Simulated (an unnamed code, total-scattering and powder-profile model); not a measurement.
**Reading a pair distribution function**

The sample is crystalline NaCuS2. Simulated PDF in the usual small-box form: Gaussian pair peaks weighted by bi bj/⟨b⟩² (atomic numbers for X-rays), the baseline −4πρ₀r, resolution damping and a Fourier cut at Qmax. Settings: X-ray weights (bi = Z), Uiso Cu 0.0107, S 0.0108, Na 0.0134 Å², Qmax 18 Å⁻¹, Qdamp 0.03 Å⁻¹, Qbroad 0.017 Å⁻¹, δ₂ 2.5 Å², r up to 10.0 Å.

```
r (Å)  G (Å⁻²)
 1.00    -0.52
 1.20    -0.70
 1.40    -0.67
 1.60    -0.95
 1.80    -0.93
 2.00     0.08
 2.20     3.60
 2.40    -0.74
 2.60    -1.21
 2.80    -0.32
 3.00     0.69
 3.20     0.94
 3.40    -0.10
 3.60    -1.74
 3.80    -1.54
 4.00    -1.23
 4.20    -1.68
 4.40    -0.52
 4.60     0.74
 4.80    -0.69
 5.00     1.56
 5.20     3.15
 5.40     2.38
 5.60     2.47
 5.80    -0.97
 6.00    -2.59
 6.20    -2.54
 6.40    -0.79
 6.60     0.07
 6.80    -0.32
 7.00     1.08
 7.20     3.36
 7.40     1.38
 7.60    -1.95
 7.80    -2.15
 8.00    -0.01
 8.20    -0.23
 8.40    -0.25
 8.60    -0.59
 8.80    -2.86
 9.00    -2.52
 9.20     1.67
 9.40     3.26
 9.60     3.41
 9.80     4.19
10.00     0.00
```

Q: Which pairs make the first peaks, at what distances and how many?

| maximum (Å) | G (Å⁻²) | heaviest pairs near it |
| --- | --- | --- |
| 2.18 | 3.6 | Cu–S 2.184 Å, 4 per Cu on average |
| 3.26 | 1.1 | Cu–Cu 3.271 Å, 2 per Cu on average; Cu–Na 3.248 Å, 2 per Cu on average; S–S 3.207 to 3.334 Å, 2 per S on average |
| 3.98 | -1.2 | S–S 3.990 Å, 2 per S on average; Cu–Na 3.866 Å, 1 per Cu on average |

Weights bi bj/⟨b⟩² an atom pair: Cu–Cu 2.60, Cu–S 1.43, Cu–Na 0.98, S–S 0.79, S–Na 0.54, Na–Na 0.37.

Further pairs under 3.3 Å, not among the heaviest above: S–S 2.895 Å, 1 per S; S–Na 2.927 Å, 2 per S; S–Na 2.969 Å, 1 per S.

Below the shortest distance G follows −4πρ₀r with ρ₀ = 0.0430 Å⁻³, a slope of -0.540 Å⁻³. The cut at Qmax adds ripples of period 2π/Qmax = 0.35 Å.

The structure:

Space group Cmcm (no. 63), a = 4.6371 Å, b = 12.2818 Å, c = 6.5408 Å.

| site | atom | x | y | z |
| --- | --- | --- | --- | --- |
| 4c | Cu | 0 | 0.9969 | 3/4 |
| 8f | S | 1/2 | 0.6178 | 0.9951 |
| 4c | Na | 0 | 0.6821 | 3/4 |

A made-up structure: cell and coordinates come from a PBEsol relaxation of a made-up starting structure.

The run (unnamed code, cell relaxation, PBEsol, spin-polarised, NaCuS2, 8 atoms, k-mesh 7×7×5, cutoff 420 eV) took 78 s on 4 threads of Arm Neoverse V2, shared host.

[Logs are printed without paths, hosts, clocks, repeated set-up lines and the standing remarks that a program may print on its own settings, such as how far it seeks lower states.]

[A formula made up here can match a known compound.]
